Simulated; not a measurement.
# Ge(100) slab, H on both faces (128 atoms): geometry optimisation, part 2 of 2

How does Ge(100) slab, H on both faces (128 atoms) relax, and what do bonds, charges and levels look like afterwards?

Kohn-Sham DFT, PBE, PAW (set soft_2), plane waves.

The cell: 64 Ge and 64 H. Only the Γ point is sampled, in a cell whose shortest periodic width is 16 Å.

So far. Step 3 (Relaxation): The relaxation changed the energy by -28.9 meV/atom, and atoms moved by 0.58 Å r.m.s., 1.1 Å at most.

### Step 5. Single point at the relaxed geometry

The electronic structure is read at the final geometry, in a run of its own.

The input, input.yaml:

```yaml
crystal:
  lattice:
    - [16.00324, 0.0, 0.0]
    - [0.0, 16.00324, 0.0]
    - [0.0, 0.0, 18.01019]
  atoms:
    - { symbol: Ge, position: [0.12132, 0.1128, 0.38231] }
    - { symbol: Ge, position: [0.99902, 0.14456, 0.45939] }
    - { symbol: Ge, position: [0.00173, 0.27472, 0.53242] }
    - { symbol: Ge, position: [0.12189, 0.98954, 0.62348] }
    - { symbol: Ge, position: [0.13098, 0.36627, 0.37267] }
    - { symbol: Ge, position: [0.00571, 0.39532, 0.44701] }
    - { symbol: Ge, position: [0.01042, 0.51749, 0.53041] }
    - { symbol: Ge, position: [0.12074, 0.239, 0.61194] }
    - { symbol: Ge, position: [0.13361, 0.62034, 0.37919] }
    - { symbol: Ge, position: [0.01123, 0.64849, 0.45783] }
    - { symbol: Ge, position: [0.0095, 0.76888, 0.54481] }
    - { symbol: Ge, position: [0.1304, 0.4875, 0.61081] }
    - { symbol: Ge, position: [0.12514, 0.8659, 0.38771] }
    - { symbol: Ge, position: [0.00465, 0.89741, 0.46775] }
    - { symbol: Ge, position: [0.00073, 0.02451, 0.54612] }
    - { symbol: Ge, position: [0.13287, 0.73938, 0.62213] }
    - { symbol: Ge, position: [0.36935, 0.11211, 0.38701] }
    - { symbol: Ge, position: [0.24351, 0.08131, 0.46026] }
    - { symbol: Ge, position: [0.24547, 0.20975, 0.53651] }
    - { symbol: Ge, position: [0.36906, 0.992, 0.61715] }
    - { symbol: Ge, position: [0.37551, 0.36379, 0.3797] }
    - { symbol: Ge, position: [0.25015, 0.33294, 0.4533] }
    - { symbol: Ge, position: [0.2533, 0.45737, 0.53449] }
    - { symbol: Ge, position: [0.37069, 0.24361, 0.60942] }
    - { symbol: Ge, position: [0.38039, 0.61886, 0.38493] }
    - { symbol: Ge, position: [0.25437, 0.58455, 0.45679] }
    - { symbol: Ge, position: [0.25232, 0.70545, 0.54237] }
    - { symbol: Ge, position: [0.37853, 0.49014, 0.60787] }
    - { symbol: Ge, position: [0.37416, 0.86722, 0.39429] }
    - { symbol: Ge, position: [0.24748, 0.83246, 0.46461] }
    - { symbol: Ge, position: [0.24378, 0.95838, 0.54446] }
    - { symbol: Ge, position: [0.37712, 0.73834, 0.61619] }
    [... 90 atom lines left out ...]
    - { symbol: H, position: [0.86306, 0.60992, 0.62077] }
    - { symbol: H, position: [0.89359, 0.47604, 0.68217] }
    - { symbol: H, position: [0.89666, 0.76462, 0.38436] }
    - { symbol: H, position: [0.86989, 0.89646, 0.31865] }
    - { symbol: H, position: [0.89538, 0.7118, 0.69346] }
    - { symbol: H, position: [0.8661, 0.85429, 0.64915] }
kpoints:
  mp_grid: { grid: [1, 1, 1] }
hamiltonian:
  xc: pbe
scf:
  occupations: { method: fixed }
output:
  forces: true
  populations: true
  dos:
    method: { smearing: { sigma: 0.1 } }
    de: 0.1
    projected:
      site_lists:
        Ge: [Ge]
        H: [H]
        slab: [0, 1, 2, 3, 4, 5, 6, 7, 8, 9, 10, 11, 12, 13, 14, 15, 16, 17, 18, 19, 20, 21, 22, 23, 24, 25, 26, 27, 28, 29, 30, 31, 32, 33, 34, 35, 36, 37, 38, 39, 40, 41, 42, 43, 44, 45, 46, 47, 48, 49, 50, 51, 52, 53, 54, 55, 56, 57, 58, 59, 60, 61, 62, 63]
        hydrogen: [64, 65, 66, 67, 68, 69, 70, 71, 72, 73, 74, 75, 76, 77, 78, 79, 80, 81, 82, 83, 84, 85, 86, 87, 88, 89, 90, 91, 92, 93, 94, 95, 96, 97, 98, 99, 100, 101, 102, 103, 104, 105, 106, 107, 108, 109, 110, 111, 112, 113, 114, 115, 116, 117, 118, 119, 120, 121, 122, 123, 124, 125, 126, 127]
  eigenvalues: true
  write_density: true
  write_potential: true
  volumetric_format: npy
  elf: true
```

Command:

```
$ dft run input.yaml --threads 8 --pin off --max-ram 15872MiB --backend cpu --events-out ev --progress --plain --runs-dir out
```

Numbers of over 12 decimals in the logs are rounded to 6 here.

Output:

```text
[...]
Crystal: 128 atoms, lattice volume = 4612.476 Å³
Basis set: ecut = 420 eV, 90141 PW (Γ), exchange–correlation on 216×216×250 points (8 copies of the dense FFT grid, shifted against one another)
Bands: 608, of which v1, the nominal top of the filled ones, is band 480 counted from 1 (479 counted from 0)
Symmetry: 1 space group operations
[...]
k-points: 1
[...]
SCF iter   1: F=—  HF=-275874.371071 eV  |F-HF|=—  |Δ(HF+E_count)|=         —  Δρ=1.31e-3  dr2=3.34e-1  ethr=1.77e-3  ⟨swp⟩=5.0  Hψ=1895  notcnv=0  defer=119
[...]
SCF iter  10: F=-275874.295798 eV  HF=-275874.295798 eV  |F-HF|=1.05e-8  |Δ(HF+E_count)|=   1.38e-7  Δρ=6.61e-7  dr2=4.88e-8  ethr=1.04e-11  ⟨swp⟩=21.0  Hψ=4891  notcnv=0
SCF 1 converged in 10 iterations: F = -275874.295798 eV  dr2 = 4.88e-8
[...]
WARN: The output density's exchange-correlation potential varies sharply where the density is thin. Do not read a vacuum level from v_tot or v_xc, or from such a field of the output density. On a cell that repeats whose density bears no net charge and no dipole along the vacuum's axis use v_es (v_loc + v_h of the components); [...]
SCF converged after 10 iterations
Free energy (F): -275874.295798 eV
[...]
Internal energy: -275874.295798 eV  (E = F + TS)
E sigma→0 (E₀):  -275874.295798 eV
Fermi energy:    -0.760146 eV
[...]
--- Forces (eV/Å), atoms counted from 1 ---
  atom   1  Ge     0.00260776    -0.00537671    -0.00460274
  atom   2  Ge    -0.00310562    -0.00189227     0.00132459
  atom   3  Ge     0.00872972    -0.00881025    -0.00506155
  atom   4  Ge     0.00002768    -0.00322144     0.00523857
  atom   5  Ge     0.00151709     0.00488083    -0.00067747
  atom   6  Ge     0.00143297    -0.00804981     0.00492894
  atom   7  Ge    -0.00641787     0.00559101     0.00778369
  atom   8  Ge    -0.00209895    -0.00421254     0.00630435
  atom   9  Ge    -0.00646482    -0.00030001    -0.00550780
  atom  10  Ge     0.00670326     0.00051495    -0.00882309
  atom  11  Ge    -0.00485069     0.02249711     0.00031959
  atom  12  Ge     0.00455474     0.00470378     0.00316037
  atom  13  Ge    -0.01120682     0.01384279    -0.02128983
  atom  14  Ge    -0.00169840     0.00326671     0.00170221
[...]
atom 127  H     -0.00575692     0.01369049    -0.00221412
  atom 128  H      0.00281108    -0.01239137    -0.01967739
  max |Σ_I F_I| component: 1.03e-4 eV/Å
--- Band table (eV) ---
[...]
--- Löwdin populations: 128 sites ---
  site symbol       q [e]
     0     Ge     13.8360
     1     Ge     13.9954
     2     Ge     14.0013
[...]
127      H      1.0548
  spilling = 0.003079 (of n_electrons = 960.000000)
```

Wall time 65 s (8 threads of Arm Neoverse V2, shared host); peak memory 6.3 GiB.

The program notes that the exchange-correlation potential is rough where the density is thin.

The run gave:

```
free energy                                      : -275874.2958 eV
free energy per atom                             : -2155.2679 eV/atom
SCF cycles                                       : 10
r.m.s. force component                           : 0.00693 eV/Å
longest force                                    : 0.02776 eV/Å
Fermi energy                                     : -0.7601 eV
gap (highest filled to lowest empty level) : 1.989 eV
potential in mid-vacuum, over the Fermi level    : 5.004 eV
potential 4.5 Å over the upper face              : 5.004 eV
potential 4.5 Å under the lower face             : 5.004 eV
spilling of the projection                       : 0.003079
```

Löwdin charges by element (they lack the spilled electrons, 0.023 e an atom on average):

```tsv
element	coordination	atoms	mean charge (e)	spread	least	most
Ge	all	64	0.0893	0.0804	-0.0013	0.174
H	all	64	-0.0431	0.0162	-0.0736	-0.025
```

By region:

```tsv
region	atoms	mean length of the force (eV/Å)
slab	64	0.012
hydrogen	64	0.01
```

States in the cell by windows of 1 eV, zero at the Fermi level; the larger projections on atomic orbitals stand beside the total:

```tsv
from (eV)	to (eV)	total	slab	Ge p	Ge s	H s	hydrogen
-10	-9	36.7	31.1	6.6	24.5	5.4	5.4
-9	-8	16.7	12.5	2.8	9.7	4.0	4.0
-8	-7	18.7	15.1	4.8	10.2	3.4	3.4
-7	-6	17.6	15.4	6.6	8.8	2.1	2.1
-6	-5	16.1	13.2	6.3	6.9	2.7	2.7
-5	-4	19.8	10.9	9.6	1.3	8.6	8.6
-4	-3	42.6	26.1	24.1	1.9	16.0	16.0
-3	-2	49.2	37.9	36.4	1.4	10.9	10.9
-2	-1	61.0	50.7	49.0	1.6	9.9	9.9
-1	0	20.6	18.9	18.5	0.3	1.6	1.6
0	1	0.8	0.8	0.8	0.0	0.0	0.0
1	2	4.1	3.8	2.1	1.7	0.2	0.2
2	3	33.5	28.3	17.5	10.7	3.0	3.0
3	4	59.3	43.8	32.1	11.6	8.6	8.6
4	5	53.7	31.1	26.9	4.1	6.9	6.9
```

With fixed occupations the program's Fermi level is the highest filled level; weight inside the gap is the broadening of levels at its edges.

Between -24 and -10 eV lie 660 more states.

The levels nearest the highest filled one (over half full), pooled over k-points and spins:

```tsv
level less the highest filled one (eV)	occupation
-0.493	2
-0.484	2
-0.407	2
-0.133	2
-0.127	2
0	2
1.99	0
2.03	0
2.05	0
2.09	0
2.10	0
2.11	0
```

Planar average of the electrostatic potential energy along the normal, with the Fermi level as zero, after a running mean with a triangular window 4 Å wide at its base:

```tsv
height (Å)	potential energy (eV)
0.0	5.00
0.6	5.00
1.0	5.00
1.6	5.00
2.0	5.00
2.6	5.00
3.0	4.99
3.6	4.90
4.0	4.71
4.6	4.14
5.0	3.34
5.6	1.83
6.2	0.07
6.6	-1.22
7.2	-2.44
7.6	-2.95
8.2	-3.26
8.6	-3.25
9.2	-3.23
9.7	-3.27
10.2	-3.06
10.7	-2.63
11.2	-1.59
11.7	-0.38
12.2	1.42
12.8	3.01
13.3	3.91
13.8	4.62
14.3	4.85
14.8	4.98
15.3	5.00
15.8	5.00
16.3	5.00
16.9	5.00
17.3	5.00
17.9	5.00
```

Electrostatic potential energy in the cb plane at fractional x = 0.371, with atoms of Ge and H within 0.2 Å of it. With pseudopotentials it is smooth inside the atoms' cores, unlike the true potential.

Ten even steps from '0' (-35 eV) to '9' (4 eV), each cell a mean:
```
99999999999999995279999984000546999999999999
99999999999999986468999998656845999999999999
99999999999999851004899999999999999999999999
99999999999994351004899999834999999999999999
99999999999997686568999998745899999999999999
99999999999999998999999984101699999999999999
99999999999999961699999983000557999999999999
99999999999999974578999998556746999999999999
99999999999999830016999999989999999999999999
99999999999996630016999999726999999999999999
99999999999995786678999998637999999999999999
99999999999999999999999972002799999999999999
99999999999999953899999972002658999999999999
99999999999999954689999987557748999999999999
99999999999999720037999999989999999999999999
99999999999986610027999999726999999999999999
99999999999972675579999997647999999999999999
99999999999999999999999972002799999999999999
99999999999999983699999972002537999999999999
99999999999999974589999997667757999999999999
99999999999999841026899999999999999999999999
99999999999995530015899999844999999999999999
99999999999983475468999998645899999999999999
99999999999999999899999984001589999999999999
```
Columns run along c (18.0 Å; values clipped at the 3rd and 97th percentile), rows up along b (16.0 Å). Atoms in or near the plane, at fractional coordinates: Ge at (0.39, 0.11), Ge at (0.62, 0.99), Ge at (0.38, 0.36), Ge at (0.61, 0.24), Ge at (0.38, 0.62), Ge at (0.61, 0.49), Ge at (0.39, 0.87), Ge at (0.62, 0.74), H at (0.37, 0.21), H at (0.31, 0.07), H at (0.63, 0.09), H at (0.70, 0.95), H at (0.36, 0.46), H at (0.30, 0.32) and more.

ELF in the cb plane at fractional x = 0.371, with atoms of Ge and H within 0.2 Å of it. It is the smooth field of the valence electrons, not physical close to the nuclei.

Ten even steps from '0' (0.00 × 1e-1) to '9' (9.98 × 1e-1), each cell a mean:
```
00000000000000179995000243102799998510000000
00000000000001267774100123334899998510000000
00000000024777642113310000122234542000000000
00000000169999962013420003899830000000000000
00000000147999973334310014788841000000000000
00000000000122223210000133112345542000000000
00000000000002799961000243102699997410000000
00000000000002688752000134334899998510000000
00000000013455431023200001232246653100000000
00000000258999841124310015999610000000000000
00000000158999963333200025788620000000000000
00000000001333222110000232113455532000000000
00000000000003799840001342003899997300000000
00000000000004888741000233335999997300000000
00000000012344431133200001232234431000000000
00000000268999730024300015999610000000000000
00000000379999963333100025677620000000000000
00000000025665322210000232112466642000000000
00000000000000489961000343103899997300000000
00000000000001688862000133335999996200000000
00000000012444432123200000133223320000000000
00000000258999840014310003899840000000000000
00000000279999973233200014678741000000000000
00000000024676422321000133112356542100000000
```
Columns run along c (18.0 Å), rows up along b (16.0 Å). Atoms in or near the plane, at fractional coordinates: Ge at (0.39, 0.11), Ge at (0.62, 0.99), Ge at (0.38, 0.36), Ge at (0.61, 0.24), Ge at (0.38, 0.62), Ge at (0.61, 0.49), Ge at (0.39, 0.87), Ge at (0.62, 0.74), H at (0.37, 0.21), H at (0.31, 0.07), H at (0.63, 0.09), H at (0.70, 0.95), H at (0.36, 0.46), H at (0.30, 0.32) and more.

Mean Löwdin charges: Ge +0.09, H -0.04 e (they miss 0.31 % of the electrons, so they add up to more than the cell's charge). Charges this small depend on the projection, at times even in sign. The largest share in the top eV of filled states is Ge p (91 % of the projected weight), and in the lowest eV of empty states Ge p (56 % of the projected weight). The potential stands 5.00 eV above the highest filled level over the upper face and 5.00 eV under the lower one, a reading of the ionisation potential at this level on the run's k-points.

A closer look about H82, picked at random: 14 atoms, nearest first, numbered in the order of the input, with positions taken from that point.

```tsv
atom	x	y	z	distance (Å)	bonds	Löwdin charge (e)
H82	0.00	0.00	0.00	0.00	1	-0.03
Ge17	-0.07	0.65	1.40	1.55	4	0.17
H93	-0.10	-1.73	1.42	2.24	1	-0.07
H81	-0.22	2.17	1.14	2.46	1	-0.07
Ge34	1.97	0.40	2.74	3.40	4	0.02
Ge18	-2.09	0.16	2.72	3.43	4	0.01
Ge29	0.00	-3.27	1.53	3.61	4	0.17
H94	0.06	-3.78	0.07	3.78	1	-0.03
H86	0.11	3.96	-0.10	3.96	1	-0.03
H65	-3.59	1.80	0.38	4.04	1	-0.04
H97	4.07	0.22	0.01	4.07	1	-0.03
H78	-3.50	-2.18	0.46	4.15	1	-0.04
Ge1	-4.04	0.66	1.32	4.30	4	0.16
Ge33	3.99	0.85	1.42	4.32	4	0.17
```

The column of bonds counts only the pairs Ge-Ge within 2.88 Å, Ge-H within 1.89 Å; other neighbours, such as metal atoms beside each other in a compound, aren't counted, and periodic images can show an atom twice.

### Step 6. A run with a doubtful setting

The input is spoilt on purpose; the run shows how that looks.

The input, input.yaml:

```yaml
crystal:
  lattice:
    - [16.00324, 0.0, 0.0]
    - [0.0, 16.00324, 0.0]
    - [0.0, 0.0, 18.01019]
  atoms:
    [... the 128 atom lines of step 2 ...]
kpoints:
  mp_grid: { grid: [1, 1, 1] }
hamiltonian:
  xc: pbe
scf:
  occupations: { method: fixed }
  max_iter: 50
output:
  forces: true
basis:
  ecutrho_ratio: 0
```

Output:

```text
Error: invalid value for `basis.ecutrho_ratio`: must be in [1, 1024]; got 0
```

Elapsed: 0.05 s, on 8 threads; peak memory 0.067 GiB.

The program refused the input before any cycle.

The program's message: “Error: invalid value for `basis.ecutrho_ratio`: must be in [1, 1024]; got 0”

The fault in the input: a density cutoff under the waves' own (basis.ecutrho_ratio = 0). The fix is to take out basis.ecutrho_ratio.

### Step 7. Results

```
energy change in the relaxation                  : -28.85 meV/atom
r.m.s. displacement                              : 0.58 Å
largest displacement                             : 1.13 Å
free energy per atom                             : -2155.2679 eV/atom
r.m.s. force component                           : 0.00693 eV/Å
gap (highest filled to lowest empty level) : 1.989 eV
potential in mid-vacuum, over the Fermi level    : 5.004 eV
wall time of the 3 DFT runs                      : 12 min
```

What this shows: Relaxation lowers the energy by 28.9 meV/atom and moves atoms by 0.58 Å r.m.s.; the r.m.s. force component goes from 0.39 to 0.0069 eV/Å, and the gap from 1.76 to 1.99 eV. By the final cutoffs no bond was broken or made. From the first step to the last the energy fell by 3.693 eV, and the largest move was 1.13 Å (H125). The Ge-H bonds change most in mean length: from 1.526 Å (spread 0.029) to 1.545 Å (spread 0.002). With the cutoffs above, all Ge atoms have 4 and all H atoms have 1 bonded neighbour. The highest filled and lowest empty levels differ by 1.99 eV at Γ alone; the mesh holds the band edges only if they fold onto it, so the gap at this level can be narrower or closed, and states at the surface or the caps may set it. The potential stands 5.00 eV above the highest filled level over the upper face and 5.00 eV under the lower one, a reading of the ionisation potential at this level on the run's k-points.

[Logs are printed without paths, hosts, clocks, repeated set-up lines and the standing remarks that a program may print on its own settings, such as how far it seeks lower states.]

[Hosts, paths, dates, database ids (printed as entryN), source tags and the programs' standing remarks are cut or masked in the printed files.]
